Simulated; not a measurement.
# CaTiO3 (model cell, started as cubic perovskite with Ti in the octahedra): following an unstable mode, part 2 of 3

Wanted: the energy along a soft mode of CaTiO3 (model cell, started as cubic perovskite with Ti in the octahedra) and the structure at the end.

DFT LDA, scalar-relativistic, plane waves, PAW; PAW set soft_1.

So far, highest frequency on the path or at a solved wavevector (cm⁻¹): step 2 (phonons on a q mesh) 918. Also lowest frequency on the path (cm⁻¹): step 2 -221.

### 4. The mode frozen in, largest atomic shift 0.45 Å

The atoms are moved along the unstable eigenvector, the largest shift by 0.45 Å, with the cell fixed.

input.yaml

```yaml
crystal:
  lattice:
    - [3.8043919271, 3.8043919271, 0.0]
    - [3.8043919271, 0.0, 3.8043919271]
    - [3.8043919271, 0.0, -3.8043919271]
  atoms:
    - { symbol: Ca, position: [0.0, 0.0, 0.0] }
    - { symbol: Ca, position: [0.0, 0.5, 0.5] }
    - { symbol: Ti, position: [0.5, 0.25, 0.75] }
    - { symbol: Ti, position: [0.5, 0.75, 0.25] }
    - { symbol: O, position: [0.5836396611, -0.0836396611, -0.0836396611] }
    - { symbol: O, position: [0.4163603389, 0.5836396611, 0.5836396611] }
    - { symbol: O, position: [0.0, 0.4581801694, 0.0418198306] }
    - { symbol: O, position: [0.0, 0.0418198306, 0.4581801694] }
    - { symbol: O, position: [0.5, 0.0418198306, 0.4581801694] }
    - { symbol: O, position: [0.5, 0.4581801694, 0.0418198306] }
kpoints:
  mp_grid: { grid: [8, 8, 8] }
hamiltonian:
  xc: lda
  pseudopotentials: { kind: paw, paw: { folder: soft_1 }, xc_functional: pbe }
scf:
  occupations: { method: gaussian, width: 0.02 }
output:
  forces: true
  stress: true
  eigenvalues: true
```

Started as:

```
> dft run input.yaml --threads 4 --pin off --max-ram 16384MiB --backend cpu --events-out ev --progress --plain --runs-dir out
```

Numbers of over 12 decimals in the logs are rounded to 6 here.

Output:

```text
[...]
Crystal: 10 atoms, lattice volume = 110.125 Å³
Basis set: ecut = 420 eV, 2109 PW (Γ)
Bands: 50, of which v1, the nominal top of the filled ones, is band 40 counted from 1 (39 counted from 0)
Symmetry: 8 space group operations
[...]
k-points: 95 of 512
[...]
k-point 0: bands = [... 36 lower, 8.7369, 8.8590, 8.9453, 8.9562, 11.2839, 11.3304, 11.4509, 13.1582, ... 5 higher]
  k-point 1: bands = [... 36 lower, 8.6341, 8.7455, 8.8311, 8.9668, 11.4228, 11.4876, 11.5958, 13.2358, ... 5 higher]
  k-point 2: bands = [... 36 lower, 8.4383, 8.7295, 8.7733, 8.8511, 11.7698, 11.8570, 11.9355, 13.2957, ... 5 higher]
  k-point 94: bands = [... 36 lower, 8.0392, 8.0392, 8.5332, 8.5332, 12.2829, 12.2829, 12.9774, 12.9774, ... 5 higher]
[key lines of the parts left out:]
SCF converged after 8 iterations
Free energy (F): -11795.215252 eV
Fermi energy:    10.199710 eV
P = ⅓ Tr σ = -4.2063 GPa (-42.063 kbar)
```

It took 2.8 s on 4 threads of AMD EPYC 9R45, shared host; peak memory 0.74 GiB.

Numbers from this step:

| Item | Value |
| --- | --- |
| pressure | -4.206 GPa |
| gap on the k-mesh | 2.168 eV |
| energy from the undistorted cell | -57.66 meV/atom |

The energy, extrapolated to zero smearing, is -57.66 meV/atom against the undistorted cell.

The run ends at a pressure of -4.21 GPa, with forces up to 0.53 eV/Å.

### 5. Energy along the mode, all amplitudes (two of the runs are shown above)

An imaginary frequency means negative curvature, so the energy should fall and then rise again as anharmonic terms take over.

This step gave:

```
depth at the lowest point sampled  : 57.66 meV/atom
largest atomic shift at that point : 0.45 Å
```

Table of energy from the parent by largest atomic shift:

```
largest atomic shift (Å)  energy from the parent (meV/atom)
                   0.000                                  0
                   0.040                             -0.917
                   0.080                              -3.62
                   0.140                              -10.7
                   0.220                              -24.2
                   0.320                              -43.1
                   0.450                              -57.7
                   0.600                              -31.4
```

Displacement at unit largest shift by atom:

```
atom   x (Å)   y (Å)   z (Å)   size
 Ca1   0.000   0.000   0.000  0.000
 Ca2   0.000   0.000   0.000  0.000
 Ti3   0.000   0.000   0.000  0.000
 Ti4   0.000   0.000   0.000  0.000
  O5  -0.707   0.707   0.000  1.000
  O6   0.707  -0.707   0.000  1.000
  O7   0.000   0.000  -0.707  0.707
  O8   0.000   0.000   0.707  0.707
  O9   0.000   0.000   0.707  0.707
 O10   0.000   0.000  -0.707  0.707
```

The lowest of the steps tried is at 0.45 Å, 57.7 meV/atom below the parent; the bottom of the well need not coincide with a step.

### 6. Relaxing from the distorted cell

Starting from the lowest point found, all atoms and the cell are let go, so that strain and other modes of the same symmetry can join in.

Changes to input.yaml since step 4:

```diff
@@ -22,3 +22,3 @@
 scf:
-  occupations: { method: gaussian, width: 0.02 }
+  occupations: { method: fixed }
 output:
@@ -27 +27,6 @@
   eigenvalues: true
+relax:
+  adjacent_minimum: "off"
+  f_tol: 0.002
+  max_steps: 120
+  cell: { stress_tol: 0.03 }
```

Output:

```text
[...]
Crystal: 10 atoms, lattice volume = 110.125 Å³
Basis set: ecut = 420 eV, 2109 PW (Γ)
Bands: 50, of which v1, the nominal top of the filled ones, is band 40 counted from 1 (39 counted from 0)
Symmetry: 8 space group operations
[...]
k-points: 95 of 512
[...]
SCF iter   1: F=—  HF=-11796.444603 eV  |F-HF|=—  |Δ(HF+E_count)|=         —  Δρ=6.11e-2  dr2=4.17e0  ethr=3.10e-3  ⟨swp⟩=5.3  Hψ=15821  notcnv=0  defer=554
[...]
SCF iter   9: F=-11795.215252 eV  HF=-11795.215252 eV  |F-HF|=3.01e-8  |Δ(HF+E_count)|=   2.89e-7  Δρ=7.07e-6  dr2=8.09e-8  ethr=1.25e-10  ⟨swp⟩=13.9  Hψ=28817  notcnv=0
SCF 1 converged in 9 iterations: F = -11795.215252 eV  dr2 = 8.09e-8
[...]
relax step   1: F+E_penalty+E_count = -11795.21525228 eV  Δ(F+E_penalty+E_count) = +0.000e0 eV  max|allowed force component| = 3.752e-1 eV/Å  Δτ_max = 0.0000 Å  P = -4.207 GPa  Ω = 110.125 Å³  (9 SCF iters, dr2 threshold 1.00e-7 eV, accepted)
Crystal: 10 atoms, lattice volume = 107.766 Å³
Basis set: ecut = 420 eV, 2089 PW (Γ)
[...]
iter 1 solved again at ethr=8.91e-5 eV; its pass at ethr=3.10e-3 eV (dr2=7.13e-2 eV) is discarded
[...]
SCF iter   7: F=-11795.309218 eV  HF=-11795.309218 eV  |F-HF|=7.99e-9  |Δ(HF+E_count)|=   7.12e-7  Δρ=1.04e-5  dr2=8.70e-8  ethr=1.25e-9  ⟨swp⟩=14.6  Hψ=25874  notcnv=0
SCF 2 converged in 7 iterations: F = -11795.309218 eV  dr2 = 8.70e-8
[...]
relax step   2: F+E_penalty+E_count = -11795.30921761 eV  Δ(F+E_penalty+E_count) = -9.397e-2 eV  max|allowed force component| = 2.211e-1 eV/Å  Δτ_max = 0.0513 Å  P = -0.345 GPa  Ω = 107.766 Å³  energy of the carried Pulay correction = +7.798e-3 eV  (7 SCF iters, dr2 threshold 1.00e-6 eV, accepted)
Crystal: 10 atoms, lattice volume = 106.947 Å³
Basis set: ecut = 420 eV, 2085 PW (Γ)
[...]
SCF iter   6: F=-11795.328481 eV  HF=-11795.328481 eV  |F-HF|=1.04e-7  |Δ(HF+E_count)|=   2.23e-6  Δρ=3.41e-5  dr2=7.57e-7  ethr=1.25e-9  ⟨swp⟩=13.7  Hψ=28012  notcnv=0
SCF 3 converged in 6 iterations: F = -11795.328481 eV  dr2 = 7.57e-7
relax step   3: F+E_penalty+E_count = -11795.32848117 eV  Δ(F+E_penalty+E_count) = -1.926e-2 eV  max|allowed force component| = 2.246e-2 eV/Å  Δτ_max = 0.0292 Å  P = +1.093 GPa  Ω = 106.947 Å³  energy of the carried Pulay correction = +1.054e-2 eV  (6 SCF iters, dr2 threshold 1.00e-6 eV, accepted)
[...]
relax step   4: F+E_penalty+E_count = -11795.32888811 eV  Δ(F+E_penalty+E_count) = -4.069e-4 eV  max|allowed force component| = 2.214e-2 eV/Å  Δτ_max = 0.0052 Å  P = +0.131 GPa  Ω = 107.419 Å³  energy of the carried Pulay correction = +8.958e-3 eV  (6 SCF iters, dr2 threshold 1.00e-6 eV, accepted)
[...]
relax step   5: F+E_penalty+E_count = -11795.32892362 eV  Δ(F+E_penalty+E_count) = -3.551e-5 eV  max|allowed force component| = 1.016e-2 eV/Å  Δτ_max = 0.0042 Å  P = -0.044 GPa  Ω = 107.469 Å³  energy of the carried Pulay correction = +8.790e-3 eV  (5 SCF iters, dr2 threshold 2.11e-7 eV, accepted)
[...]
relax step   6: F+E_penalty+E_count = -11795.32900328 eV  Δ(F+E_penalty+E_count) = -7.966e-5 eV  max|allowed force component| = 4.257e-4 eV/Å  Δτ_max = 0.0015 Å  P = +0.001 GPa  Ω = 107.460 Å³  energy of the carried Pulay correction = +8.821e-3 eV  (5 SCF iters, dr2 threshold 1.52e-8 eV, accepted)
[...]
relax step   7: F+E_penalty+E_count = -11795.32117958 eV  Δ(F+E_penalty+E_count) = +7.824e-3 eV  max|allowed force component| = 5.447e-4 eV/Å  Δτ_max = 0.0000 Å  P = -0.124 GPa  Ω = 107.460 Å³  stress off target by 1.61e-1 GPa  SCF on the basis re-selected at this cell (its energy is not comparable with the rows above)  (7 SCF iters)
[...]
relax step   8: F+E_penalty+E_count = -11795.32143142 eV  Δ(F+E_penalty+E_count) = -2.518e-4 eV  max|allowed force component| = 4.014e-4 eV/Å  Δτ_max = 0.0003 Å  P = +0.001 GPa  Ω = 107.394 Å³  energy of the carried Pulay correction = +2.234e-4 eV  (4 SCF iters, dr2 threshold 6.50e-8 eV, accepted)
[...]
SCF iter   6: F=-11795.321204 eV  HF=-11795.321204 eV  |F-HF|=1.82e-12  |Δ(HF+E_count)|=  1.09e-11  Δρ=6.37e-8  dr2=4.49e-12  ethr=1.00e-12  ⟨swp⟩=14.2  Hψ=23481  notcnv=0
SCF 9 converged in 6 iterations: F = -11795.321204 eV  dr2 = 4.49e-12
relax step   9: F+E_penalty+E_count = -11795.32120425 eV  Δ(F+E_penalty+E_count) = +2.272e-4 eV  max|allowed force component| = 3.893e-4 eV/Å  Δτ_max = 0.0000 Å  P = -0.001 GPa  Ω = 107.394 Å³  stress off target by 1.01e-2 GPa  SCF on the basis re-selected at this cell (its energy is not comparable with the rows above)  (6 SCF iters)
[...]
SCF converged after 6 iterations
Free energy (F): -11795.321204 eV
[...]
Internal energy: -11795.321204 eV  (E = F + TS)
E sigma→0 (E₀):  -11795.321204 eV
Fermi energy:    9.328687 eV
[...]
--- Forces (eV/Å), atoms counted from 1 ---
  atom   1  Ca    -0.00009474     0.00009474     0.00000000
  atom   2  Ca     0.00009474    -0.00009474     0.00000000
  atom   3  Ti     0.00000000     0.00000000     0.00000000
  atom   4  Ti     0.00000000     0.00000000     0.00000000
  atom   5  O      0.00020886    -0.00020886     0.00000000
  atom   6  O     -0.00020886     0.00020886    -0.00000000
  atom   7  O      0.00000000     0.00000000    -0.00038933
  atom   8  O      0.00000000    -0.00000000     0.00038933
  atom   9  O      0.00000000    -0.00000000     0.00038933
  atom  10  O      0.00000000     0.00000000    -0.00038933
  max |Σ_I F_I| component: 2.17e-19 eV/Å
--- Stress (GPa, compression-positive) ---
       -0.004576      -0.005530       0.000000
       -0.005530      -0.004576       0.000000
        0.000000       0.000000       0.006960
  P = ⅓ Tr σ = -0.0007 GPa (-0.007 kbar)
--- Band table (eV; the first three rows and the last of 95) ---
  k-point 0: bands = [... 36 lower, 9.0156, 9.0689, 9.2237, 9.2869, 11.6092, 11.7175, 11.8739, 13.4901, ... 6 higher]
  k-point 1: bands = [... 36 lower, 8.9256, 9.0868, 9.1068, 9.1731, 11.7429, 11.8783, 12.0135, 13.5741, ... 6 higher]
  k-point 2: bands = [... 36 lower, 8.8062, 8.9884, 9.0347, 9.1085, 12.0867, 12.2536, 12.3432, 13.6590, ... 6 higher]
  k-point 94: bands = [... 36 lower, 8.3708, 8.3708, 8.8484, 8.8484, 12.6949, 12.6949, 13.2791, 13.2791, ... 6 higher]
--- Relaxed structure (7 steps of the walk, 7 accepted, 2 SCFs on fresh bases) ---
  F+E_penalty+E_count = -11795.32120425 eV   max|allowed force component| = 3.893e-4 eV/Å   (the final SCF, on the basis selected at the relaxed cell)
  cell:  # Å, volume = 107.3938 Å³
    - [3.780529, 3.780529, 0.0]
    - [3.786488, -0.00595882, 3.745218]
    - [3.786488, -0.00595882, -3.745218]
  atoms:
    - { symbol: Ca, position: [-0.013557, 0.013557, 0.013557] }
    - { symbol: Ca, position: [0.013557, 0.486443, 0.486443] }
    - { symbol: Ti, position: [0.500000, 0.250000, 0.750000] }
    - { symbol: Ti, position: [0.500000, 0.750000, 0.250000] }
    - { symbol: O, position: [0.588848, -0.088848, -0.088848] }
    - { symbol: O, position: [0.411152, 0.588848, 0.588848] }
    - { symbol: O, position: [-1.0842021724855044e-19, 0.451352, 0.048648] }
    - { symbol: O, position: [-1.0842021724855044e-19, 0.048648, 0.451352] }
    - { symbol: O, position: [0.500000, 0.048648, 0.451352] }
    - { symbol: O, position: [0.500000, 0.451352, 0.048648] }
```

Run time: 23 s. Hardware: 4 threads; peak memory 0.78 GiB; 88 s of CPU time.

The steps of the relaxation:

```
step  energy less that of the first step (eV)  largest force component (eV/Å)  pressure (GPa)  volume (Å³)
   1                                   0.0000                          0.3752           -4.21       110.12
   2                                  -0.0940                          0.2211           -0.34       107.77
   3                                  -0.1132                          0.0225            1.09       106.95
   4                                  -0.1136                          0.0221            0.13       107.42
   5                                  -0.1137                          0.0102           -0.04       107.47
   6                                  -0.1138                          0.0004            0.00       107.46
  7*                                  -0.1059                          0.0005           -0.12       107.46
   8                                  -0.1062                          0.0004            0.00       107.39
  9*                                  -0.1060                          0.0004            0.00       107.39
```

Relaxation steps marked * repeat the geometry before them on a plane-wave basis chosen anew for their cell, so energy and pressure can jump there.

The run keeps the 8 symmetry operations that it works with, so distortions that break them were not tested.

```
conventional cell, symmetrised  before  after  change
                         a (Å)   5.380  5.346  -0.6 %
                         b (Å)   7.609  7.490  -1.6 %
                         c (Å)   5.380  5.363  -0.3 %
              volume (Å³/atom)   11.01  10.74  -2.5 %
```

The atoms that moved most (Å, as changes of fractional coordinates times the final cell):

```
atom      dx      dy      dz  length
 Ca1   0.051  -0.051   0.000   0.073
 Ca2  -0.051   0.051   0.000   0.073
 O10   0.000   0.000  -0.051   0.051
  O9   0.000   0.000   0.051   0.051
  O8   0.000   0.000   0.051   0.051
  O7   0.000   0.000  -0.051   0.051
  O6   0.020  -0.020   0.000   0.028
  O5  -0.020   0.020   0.000   0.028
```

Numbers from this step:

```yaml
pressure: -7.31e-4 GPa
gap_on_the_k_mesh: 2.281 eV
volume_per_atom: 10.74 Å³
```

The distorted start has space group Imma; the relaxation ends in Imma.

### 7. The new phase in its own primitive cell

The relaxed structure is symmetrised, reduced to its primitive cell and relaxed tightly, as its phonons need.

input.yaml, the sections that differ from step 6:

```yaml
crystal:
  lattice:
    - [-2.673237533, 3.7452177522, 2.6816645779]
    - [2.673237533, -3.7452177522, 2.6816645779]
    - [2.673237533, 3.7452177522, -2.6816645779]
  atoms:
    - { symbol: Ca, position: [0.7635569586, 0.0135569586, 0.75] }
    - { symbol: Ca, position: [0.2364430414, 0.9864430414, 0.25] }
    - { symbol: Ti, position: [0.5, 0.5, 0.0] }
    - { symbol: Ti, position: [0.0, 0.5, 0.5] }
    - { symbol: O, position: [0.6611521435, 0.4111521435, 0.25] }
    - { symbol: O, position: [0.3388478565, 0.5888478565, 0.75] }
    - { symbol: O, position: [0.7986481715, 0.0, 0.2986481715] }
    - { symbol: O, position: [0.2013518285, 0.0, 0.7013518285] }
    - { symbol: O, position: [0.2013518285, 0.5, 0.2013518285] }
    - { symbol: O, position: [0.7986481715, 0.5, 0.7986481715] }
relax:
  adjacent_minimum: "off"
  f_tol: 0.001
  max_steps: 60
  cell: { stress_tol: 0.01 }
# kpoints, hamiltonian, scf, output: as in step 6
```

Output:

```text
[...]
Crystal: 10 atoms, lattice volume = 107.394 Å³
Basis set: ecut = 420 eV, 2089 PW (Γ)
Bands: 50, of which v1, the nominal top of the filled ones, is band 40 counted from 1 (39 counted from 0)
Symmetry: 8 space group operations
[...]
k-points: 95 of 512
[...]
- { symbol: Ti, position: [0.5, 0.5, 0] }
    - { symbol: Ti, position: [0.0, 0.5, 0.5] }
    - { symbol: O, position: [0.661161, 0.411161, 0.250000] }
    - { symbol: O, position: [0.338839, 0.588839, 0.75] }
    - { symbol: O, position: [0.798655, 5.551115123125783e-17, 0.298655] }
    - { symbol: O, position: [0.201345, 0.0, 0.701345] }
    - { symbol: O, position: [0.201345, 0.5, 0.201345] }
    - { symbol: O, position: [0.798655, 0.5, 0.798655] }
[key lines of the parts left out:]
SCF converged after 5 iterations
Free energy (F): -11795.321206 eV
Fermi energy:    9.328903 eV
P = ⅓ Tr σ = 0.0003 GPa (0.003 kbar)
```

The job ended after 7 s (4 threads; peak memory 0.77 GiB).

Little changed from the start: no atom moved by 0.005 Å and no cell edge by 0.1 %.

Numbers from this step:

```yaml
pressure: 2.60e-4 GPa
direct_gap_on_mesh: 2.322 eV
```

The largest force component left is 0.34 meV/Å and the pressure is 0.000 GPa, within the tolerances set. The cell now holds 10.74 Å³/atom.

(Continued in part 3 of 3.)

[Logs are printed without paths, hosts, clocks, repeated set-up lines and the standing remarks that a program may print on its own settings, such as how far it seeks lower states.]

[Hosts, paths, dates, database ids (printed as entryN), source tags and the programs' standing remarks are cut or masked in the printed files.]
